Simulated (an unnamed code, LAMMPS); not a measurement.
# Amorphous carbon (160 atoms): a short ab initio trajectory, part 2 of 2

How do the atoms of amorphous carbon (160 atoms) move, and what local order do they keep?

unnamed code; Kohn-Sham DFT, PBE, PAW (set soft_2), plane waves.

The cell: 160 C. The quench rate of 500 K/ps is many orders above laboratory rates. The starting topology of bonds comes from the classical model. The Brillouin zone is sampled at Γ only, in a cell whose shortest periodic width is 11 Å.

So far. Step 3 (Dynamics started at 600 K): Over the second half of 104 fs the temperature averages 779 K with swings of 32 K r.m.s. The conserved energy stays within 0.35 meV/atom, peak to peak. The atoms reach a mean square displacement of 0.086 Å² at the end; the farthest move is 0.83 Å. The mean temperature of 779 K lies well off the 600 K of the input, so the thermostat hasn't yet brought the run to equilibrium.

**4. Local order late in the run**

The g(r) is a mean over the second half; what follows it is taken at the last frame.

Density 2.49 g/cm³, 8.007 Å³ an atom.

Mean of 15 frames. Pair distribution function in bins of 0.2 Å:

| r (Å) | total |
| --- | --- |
| 1.20 | 0.03 |
| 1.40 | 3.17 |
| 1.60 | 1.28 |
| 1.80 | 0.05 |
| 2.00 | 0.05 |
| 2.20 | 0.25 |
| 2.40 | 1.33 |
| 2.60 | 1.54 |
| 2.80 | 0.92 |
| 3.00 | 0.97 |
| 3.20 | 1.02 |
| 3.40 | 1.05 |
| 3.60 | 1.15 |
| 3.80 | 1.19 |
| 4.00 | 0.92 |
| 4.20 | 0.90 |
| 4.40 | 0.94 |
| 4.60 | 0.98 |
| 4.80 | 1.01 |
| 5.00 | 1.00 |
| 5.20 | 0.96 |

Bonds by pair of elements; cutoffs follow the first minimum of g(r), held within bounds set by covalent radii, and pairs that aren't listed don't count as bonded:

```
pair A-B  cutoff (Å)  bonds  mean length (Å)  spread (Å)  shortest (Å)  B about A  A about B
     C-C        1.88    245             1.48       0.078          1.32       3.06       3.06
```

How many atoms have how many bonded neighbours:

```
element  mean  2    3   4
      C  3.06  1  148  11
```

Bond angles (no mean is given where the spread exceeds 20°):

```csv
angle,count,mean (°),spread (°)
C-C-C,511,117,12.7
```

Bond length by coordination (bonds to H left out):

```csv
element,coordination,atoms,mean bond length (Å)
C,2,1,1.46
C,3,148,1.47
C,4,11,1.57
```

Rings of the network by King's shortest-path rule, up to 12 atoms, one path for each pair of neighbours; H, halogens, alkali and alkaline-earth atoms are left out, and the last column divides by all other atoms, bonded or not:

```csv
ring size (atoms),rings,per network atom
3,1,0.006
4,4,0.025
5,6,0.038
6,7,0.044
7,15,0.094
8,17,0.106
9,33,0.206
10,19,0.119
11,26,0.162
12,6,0.038
```

By these cutoffs 92 % of C atoms have 3 bonded neighbours. The C-C-C angle averages 117° with a spread of 13°. Read as hybridisation, 7 % of the carbon is sp3 and 92 % sp2. Bonds at C atoms with 3 neighbours average 1.47 Å, against 1.57 Å at those with 4. Rings of 9 atoms are the most common (25 % of those counted); sizes run from 3 to 12, where the search stops.

**5. Single point at the last frame**

The last frame is solved once more, with the analyses that the dynamics left out.

Contents of input.yaml:

```yaml
crystal:
  lattice:
    - [10.8607, 0.0, 0.0]
    - [0.0, 10.8607, 0.0]
    - [0.0, 0.0, 10.8607]
  atoms:
    - { symbol: C, position: [0.72473, 0.66147, 0.19329] }
    - { symbol: C, position: [0.82967, 0.07202, 0.7997] }
    - { symbol: C, position: [0.16269, 0.1409, 0.89792] }
    - { symbol: C, position: [0.62123, 0.27789, 0.46288] }
    - { symbol: C, position: [0.18251, 0.25208, 0.68001] }
    - { symbol: C, position: [0.37126, 0.85209, 0.03741] }
    - { symbol: C, position: [0.59877, 0.62837, 0.63621] }
    - { symbol: C, position: [0.24072, 0.73828, 0.27617] }
    - { symbol: C, position: [0.45847, 0.67046, 0.32183] }
    - { symbol: C, position: [0.15837, 0.08665, 0.1223] }
    - { symbol: C, position: [0.46627, 0.59944, 0.66574] }
    - { symbol: C, position: [0.59243, 0.1039, 0.98531] }
    - { symbol: C, position: [0.73168, 0.9731, 0.55522] }
    - { symbol: C, position: [0.60339, 0.78598, 0.49584] }
    - { symbol: C, position: [0.65665, 0.87821, 0.04426] }
    - { symbol: C, position: [0.95655, 0.54887, 0.74383] }
    - { symbol: C, position: [0.95013, 0.06617, 0.55929] }
    - { symbol: C, position: [0.80072, 0.10934, 0.38218] }
    - { symbol: C, position: [0.79684, 0.34638, 0.77537] }
    - { symbol: C, position: [0.12981, 0.4412, 0.57151] }
    - { symbol: C, position: [0.39893, 0.80334, 0.57902] }
    - { symbol: C, position: [0.91446, 0.96515, 0.76645] }
    - { symbol: C, position: [0.47589, 0.74993, 0.98761] }
    - { symbol: C, position: [0.47222, 0.98437, 0.7594] }
    - { symbol: C, position: [0.13793, 0.1527, 0.47709] }
    - { symbol: C, position: [0.51505, 0.32982, 0.99675] }
    - { symbol: C, position: [0.17269, 0.31482, 0.24026] }
    - { symbol: C, position: [0.33097, 0.00947, 0.7812] }
    - { symbol: C, position: [0.55976, 0.2838, 0.12834] }
    - { symbol: C, position: [0.5287, 0.03563, 0.6632] }
    - { symbol: C, position: [0.82632, 0.96548, 0.16408] }
    - { symbol: C, position: [0.65416, 0.66342, 0.50945] }
    [... 122 atom lines left out ...]
    - { symbol: C, position: [0.37075, 0.30467, 0.97796] }
    - { symbol: C, position: [0.69111, 0.36394, 0.84662] }
    - { symbol: C, position: [0.23784, 0.85303, 0.01098] }
    - { symbol: C, position: [0.1971, 0.10468, 0.35786] }
    - { symbol: C, position: [0.80397, 0.30694, 0.56512] }
    - { symbol: C, position: [0.25018, 0.9676, 0.68312] }
kpoints:
  mp_grid: { grid: [1, 1, 1] }
hamiltonian:
  xc: pbe
scf:
  occupations: { method: fermi_dirac, width: 0.025 }
output:
  forces: true
  stress: true
  populations: true
  dos:
    method: { smearing: { sigma: 0.15 } }
    de: 0.1
    projected: { site_lists: { C: [C] } }
  eigenvalues: true
  write_density: true
  write_potential: true
  volumetric_format: npy
```

Command:

```
dft run input.yaml --threads 4 --pin off --max-ram 8192MiB --backend cpu --events-out ev --progress --plain --runs-dir out
```

Numbers of over 12 decimals in the logs are rounded to 6 here.

Log:

```text
[...]
Crystal: 160 atoms, lattice volume = 1281.072 Å³
Basis set: ecut = 420 eV, 25173 PW (Γ), exchange–correlation on 150×150×150 points (8 copies of the dense FFT grid, shifted against one another)
Bands: 480, of which v1, the nominal top of the filled ones, is band 320 counted from 1 (319 counted from 0)
Symmetry: 1 space group operations
[...]
k-points: 1
[...]
SCF iter   1: F=—  HF=-39996.824181 eV  |F-HF|=—  |Δ(HF+E_count)|=         —  Δρ=1.49e-2  dr2=4.64e0  ethr=1.77e-3  ⟨swp⟩=6.0  Hψ=2122  notcnv=0  defer=101
[...]
SCF iter  14: F=-39996.151071 eV  HF=-39996.151071 eV  |F-HF|=3.67e-8  |Δ(HF+E_count)|=   1.06e-8  Δρ=1.48e-6  dr2=4.69e-8  ethr=1.56e-11  ⟨swp⟩=20.0  Hψ=4074  notcnv=0
SCF 1 converged in 14 iterations: F = -39996.151071 eV  dr2 = 4.69e-8
[...]
SCF converged after 14 iterations
Free energy (F): -39996.151071 eV
[...]
Internal energy: -39996.054695 eV  (E = F + TS)
E sigma→0 (E₀):  -39996.102883 eV
Entropy (-TS):   -0.096376 eV (-0.602 meV/atom)
Fermi energy:    8.192539 eV
[...]
--- Forces (eV/Å), atoms counted from 1 ---
  atom   1  C     -2.20508506     0.16123906    -1.93625034
  atom   2  C      1.61282796    -1.62030550     0.86595144
  atom   3  C      1.09498427    -0.78434547    -0.73242148
  atom   4  C      0.33392154    -2.09026870     0.65321280
  atom   5  C      0.18076839     0.36909916     1.12769417
  atom   6  C     -0.18000557    -0.34552337     1.14372603
  atom   7  C     -2.04130088    -1.17117925    -2.59532379
  atom   8  C     -0.59809601     0.94888363    -2.34617677
  atom   9  C     -0.51287953     1.10500384    -0.35535803
  atom  10  C     -0.85125589    -0.46228734    -0.40338228
  atom  11  C      2.87340246    -0.53706681     0.94455059
  atom  12  C     -1.96288101     2.42428559    -1.03996998
  atom  13  C     -0.61084698     2.75792597     3.15892833
  atom  14  C      1.65841800     1.58538041     0.69270674
[...]
atom 159  C      0.29328190    -0.41152043    -1.17381190
  atom 160  C      0.21198712    -0.72904156    -0.11611346
  max |Σ_I F_I| component: 1.11e-4 eV/Å
--- Stress (GPa, compression-positive) ---
       -7.323458       4.051192       0.775655
        4.051192      -0.401597       1.273383
        0.775655       1.273383       2.158580
  P = ⅓ Tr σ = -1.8555 GPa (-18.555 kbar)
--- Band table (eV) ---
[...]
--- Löwdin populations: 160 sites ---
  site symbol       q [e]
     0      C      4.0675
     1      C      3.9902
     2      C      4.0026
[...]
159      C      3.9673
  spilling = 0.007821 (of n_electrons = 640.000000)
```

Wall time 34 s (4 threads of Arm Neoverse V2, shared host); peak memory 1.9 GiB; 2.2 min of CPU time.

Read from the output:

```
free energy                             : -39996.1511 eV
free energy per atom                    : -249.9759 eV/atom
SCF cycles                              : 14
pressure                                : -1.855 GPa
r.m.s. force component                  : 1.392 eV/Å
longest force                           : 5.962 eV/Å
Fermi energy                            : 8.193 eV
levels partly filled by over 2 per cent : 4
spilling of the projection              : 0.007821
```

Neighbours are counted within 1.88 Å (C-C), the cutoffs taken from the dynamics.

Length of the force by element and coordination:

```csv
element,coordination,atoms,mean length of the force (eV/Å),spread,least,most
C,all,160,2.21,0.963,0.468,5.96
C,2,1,2.94,0,2.94,2.94
C,3,148,2.18,0.958,0.468,5.96
C,4,11,2.50,1.000,0.898,4.22
```

The mean of these charges, 0.031 e, is only the charge that the projection spills.

Löwdin charges by element and coordination (they lack the spilled electrons, 0.031 e an atom on average):

```
element  coordination  atoms  mean charge (e)  spread    least     most
      C           all    160           0.0313  0.0297  -0.0776    0.107
      C             2      1          -0.0675       0  -0.0675  -0.0675
      C             3    148           0.0304  0.0289  -0.0776    0.107
      C             4     11           0.0516   0.017   0.0275   0.0768
```

Density of states as counts of states in windows of 1 eV (from the Fermi level), total and the larger projections:

| from (eV) | to (eV) | total | C p | C s |
| --- | --- | --- | --- | --- |
| -10 | -9 | 35.2 | 29.2 | 5.7 |
| -9 | -8 | 43.2 | 38.2 | 4.6 |
| -8 | -7 | 46.0 | 41.9 | 3.8 |
| -7 | -6 | 46.7 | 43.2 | 3.2 |
| -6 | -5 | 51.5 | 48.2 | 3.1 |
| -5 | -4 | 37.4 | 35.2 | 2.1 |
| -4 | -3 | 38.0 | 35.9 | 1.9 |
| -3 | -2 | 37.0 | 35.0 | 1.8 |
| -2 | -1 | 30.7 | 29.0 | 1.5 |
| -1 | 0 | 32.0 | 29.9 | 1.8 |
| 0 | 1 | 26.3 | 24.4 | 1.4 |
| 1 | 2 | 28.7 | 26.2 | 1.8 |
| 2 | 3 | 30.4 | 27.2 | 2.2 |
| 3 | 4 | 28.7 | 25.0 | 2.5 |
| 4 | 5 | 31.5 | 26.4 | 3.4 |

Between -21 and -10 eV lie 242 more states.

The levels nearest the highest filled one (over half full), pooled over k-points and spins:

```csv
level less the highest filled one (eV),occupation
-0.340,2
-0.250,2
-0.210,2
-0.144,2.00
-0.0441,1.80
0,1.21
0.0165,0.882
0.0807,0.114
0.186,0.002
0.265,0
0.335,0
0.398,0
```

Electrostatic potential energy in the ac plane at fractional y = 0.105, with atoms of C within 0.2 Å of it. With pseudopotentials it is smooth inside the atoms' cores, unlike the true potential.

Ten even steps from '_' (-55 eV) to '@' (12 eV), each cell a mean:
```
****----**%%@@@@@@@@@@@@@@@@@@@@%%::__..**@@@@@@@@@@@@%%++::::
%%@@%%##++==**%%##++**%%@@@@@@@@%%##**##%%@@@@@@@@@@@@%%****##
@@@@@@%%==::++##::__..##%%@@@@@@@@@@@@@@@@@@@@@@@@@@%%++..::##
@@@@@@@@%%##%%%%==..--##@@@@@@@@@@@@@@@@@@@@@@@@%%****++--==%%
@@@@@@@@@@@@@@@@%%%%%%@@@@@@@@@@@@@@@@@@@@@@@@%%**::::**%%%%@@
@@@@@@@@@@@@@@@@@@@@@@@@@@@@@@@@@@@@@@@@@@@@**======++%%@@@@@@
@@@@@@@@@@@@@@@@@@@@@@@@@@@@@@@@@@@@@@@@@@%%--__..**%%@@@@@@@@
@@@@@@@@@@@@@@@@@@@@@@@@@@@@@@%%%%%%@@%%####++--++%%@@@@@@@@@@
@@@@@@@@@@@@@@@@@@@@@@@@@@@@######%%@@%%##**%%%%@@@@@@@@@@@@@@
%%@@@@@@@@@@@@%%@@@@@@%%%%**....==%%@@@@%%%%@@@@@@@@@@@@##++**
##%%@@@@@@@@%%%%%%%%++==**++..__==%%@@@@@@@@@@@@@@%%%%%%**--==
%%%%%%##**##%%@@@@##----**%%****%%@@@@@@@@@@@@@@%%****%%%%**##
%%@@%%**==**%%@@@@%%####%%@@@@@@@@@@@@@@@@@@@@@@%%####%%@@@@@@
@@@@@@%%######%%%%**==++%%@@@@@@@@@@@@@@@@@@@@##====##%%@@@@@@
@@@@@@@@##::..--##--__..**%%@@@@%%**##%%@@%%%%++____--%%%%%%%%
##%%@@@@**..__::##**--==++==**##==__..**##**##**--::**##++++**
++##%%**++++++##@@@@%%##--__..**==__..****++**%%%%%%%%%%****++
%%%%**..__==%%@@@@@@@@%%**--++%%%%##%%%%%%%%%%@@@@@@@@@@@@%%%%
@@@@##--..++%%@@@@@@@@%%%%%%@@@@@@@@@@@@@@@@@@@@@@@@@@@@@@@@@@
@@@@@@##++**####++==####%%@@@@@@@@@@@@@@@@@@@@@@@@@@@@@@@@@@@@
@@@@@@**..__==++____==%%@@@@@@@@@@@@@@@@@@@@@@%%%%%%##%%@@@@@@
@@@@%%**::::++**--::**@@@@@@@@@@@@@@@@%%%%@@%%##**++--++%%@@@@
%%##==--**##%%@@%%%%@@@@@@@@@@@@@@%%####%%@@@@%%%%**==**######
**==____==%%@@@@@@@@@@@@@@@@@@@@%%==..::##@@@@@@@@@@%%%%++....
```
Columns run along a (10.9 Å; values clipped at the 3rd and 97th percentile), rows up along c (10.9 Å). Atoms in or near the plane, at fractional coordinates: C at (0.16, 0.12), C at (0.59, 0.99), C at (0.80, 0.38), C at (0.76, 0.72), C at (0.48, 0.57), C at (0.29, 0.13), C at (0.30, 0.87), C at (0.09, 0.01), C at (0.13, 0.25), C at (0.34, 0.39), C at (0.57, 0.33), C at (0.20, 0.36).

Valence density in the ac plane at fractional y = 0.105, with atoms of C within 0.2 Å of it. It is the smooth field of the valence electrons, not physical close to the nuclei.

Ten even steps from '_' (0.0 e/Å³) to '@' (2.1 e/Å³), each cell a mean:
```
++++**##**--....__......______..--**%%**--..__________::++%%##
::..::==**++==--======--::..__..::====--..__________..--**%%++
..__..--++******##%%%%++::..____......____________..--**####--
______..--------**##**--..____________________..::==##%%**==::
________....__..::----..____________________..--**####**--::..
__________________....____________________..--##@@@@**--..____
______________________________....______..--##%%@@**--..______
____________________________..::::::..::--++####++::..________
..________________________..--++==::..::--====::..______......
::________....::::....::::==##%%**::......::..______....--====
==::......::::::::--++++****####++::____________..::----++##%%
==::::--==--::....--****++------::..__________..::====----++**
::..::--++==::....::++++--..__________________..--++==::....::
____..::==++==::::==****--..________________..--**##==::......
..____..==####****######++::....::----::....--++%%%%**==----::
==::....==%%%%##++++**%%%%**++++**####**====++******++++**####
++----==##%%**--::..::==##%%##########**++++==--::::::--++####
----++##%%**--..____..::==**==--------::::::....________..::--
__..--**%%++::......::::----..________________________________
____..==##**==--==**++==::..__________________________________
____..==##%%%%%%%%%%##==..______________......::--==--::..____
__..::++%%##****##**==::____________..::::..::--**@@%%++::..__
--==**%%##==::..::::..____________::====--....::==****++++==--
##%%%%%%**::____________________::++%%##==..____..::::--++####
```
Columns run along a (10.9 Å), rows up along c (10.9 Å). Atoms in or near the plane, at fractional coordinates: C at (0.16, 0.12), C at (0.59, 0.99), C at (0.80, 0.38), C at (0.76, 0.72), C at (0.48, 0.57), C at (0.29, 0.13), C at (0.30, 0.87), C at (0.09, 0.01), C at (0.13, 0.25), C at (0.34, 0.39), C at (0.57, 0.33), C at (0.20, 0.36).

Löwdin charges run from -0.08 to +0.11 e, about a mean that is the spilled charge alone. Within 0.4 eV of the Fermi level the largest share is C p (94 % of the projected weight).

Local excerpt of 14 atoms (numbers count through the whole input) about C149, which has 4 bonded neighbours where the commonest count for C is 3; x, y, z are measured from there.

```
atom      x      y      z  distance (Å)  bonds  Löwdin charge (e)     Fx     Fy  Fz (eV/Å)
C149   0.00   0.00   0.00          0.00      4               0.04  -0.10   1.88       2.55
 C37   0.13  -1.41   0.40          1.47      3               0.04  -2.04   1.00      -2.19
C159   0.66   0.59  -1.26          1.54      3               0.06   0.29  -0.41      -1.17
 C19   0.58   1.02   1.02          1.56      3               0.03  -0.25  -0.88      -0.07
 C42  -1.52   0.46   0.89          1.82      3               0.01   0.23   0.84      -0.07
C156  -0.57   1.21   1.79          2.24      3               0.04  -1.78  -0.50      -1.02
C108  -0.80  -2.22  -0.38          2.39      3               0.07  -0.14  -3.80      -1.44
 C96  -0.21   1.11  -2.23          2.49      3               0.03  -0.89  -0.01       2.13
C133   2.01   1.00   1.14          2.52      3               0.04   0.96  -0.59       2.24
  C2   0.94  -1.96   1.28          2.52      3               0.01   1.61  -1.62       0.87
  C4  -1.32   0.28  -2.37          2.73      3               0.07   0.33  -2.09       0.65
C135   2.16   0.47  -1.65          2.76      3               0.01   1.35  -1.17       1.80
 C81  -2.30  -0.32  -1.49          2.76      3               0.10   2.22   1.33      -0.06
 C49  -2.54   1.33   0.21          2.88      3               0.02  -0.28   0.57      -0.19
```

The column of bonds counts only the pairs C-C within 1.88 Å; other neighbours, such as metal atoms beside each other in a compound, aren't counted, and periodic images can show an atom twice.

**6. Summary of results**

```json
{
  "mean temperature, second half": "778.7 K",
  "temperature swing, second half": "31.59 K",
  "mean pressure, second half": "-0.0141 GPa",
  "slope of the conserved energy against time, by least squares": "-1.003 meV/atom/ps",
  "free energy per atom": "-249.9759 eV/atom",
  "pressure": "-1.855 GPa",
  "r.m.s. force component": "1.392 eV/Å",
  "wall time of the 2 DFT runs": "20 min"
}
```

What this shows: Over the second half of 104 fs the temperature averages 779 K with swings of 32 K r.m.s. The conserved energy stays within 0.35 meV/atom, peak to peak. The mean temperature of 779 K lies well off the 600 K of the input, so the thermostat hasn't yet brought the run to equilibrium. The count of bonds goes from 239 in the first frame to 245 in the last, by one set of cutoffs: 1 pairs passed out of them and 7 came within. The run spans 0.10 ps, too short for its means to be equilibrium values. By these cutoffs 92 % of C atoms have 3 bonded neighbours. Read as hybridisation, 7 % of the carbon is sp3 and 92 % sp2.

4 levels are partly filled, by over 2 % (at Γ alone): no clear gap opens at this level. Levels of broken or missing bonds inside a gap of the host would look the same.

What to keep in mind: The network of bonds at the start is that of the classical potential that made the cell; in DFT 1 of its 239 bonded pairs passed out of the cutoffs and 7 came within them. The stress is far from hydrostatic: its diagonal is -7.3, -0.4, 2.2 GPa, compression counted positive. The pressure of -1.9 GPa is that of one thermal frame at a volume set beforehand, without the kinetic term.

[Logs are printed without paths, hosts, clocks, repeated set-up lines and the standing remarks that a program may print on its own settings, such as how far it seeks lower states.]

[Hosts, paths, dates, database ids (printed as entryN), source tags and the programs' standing remarks are cut or masked in the printed files.]
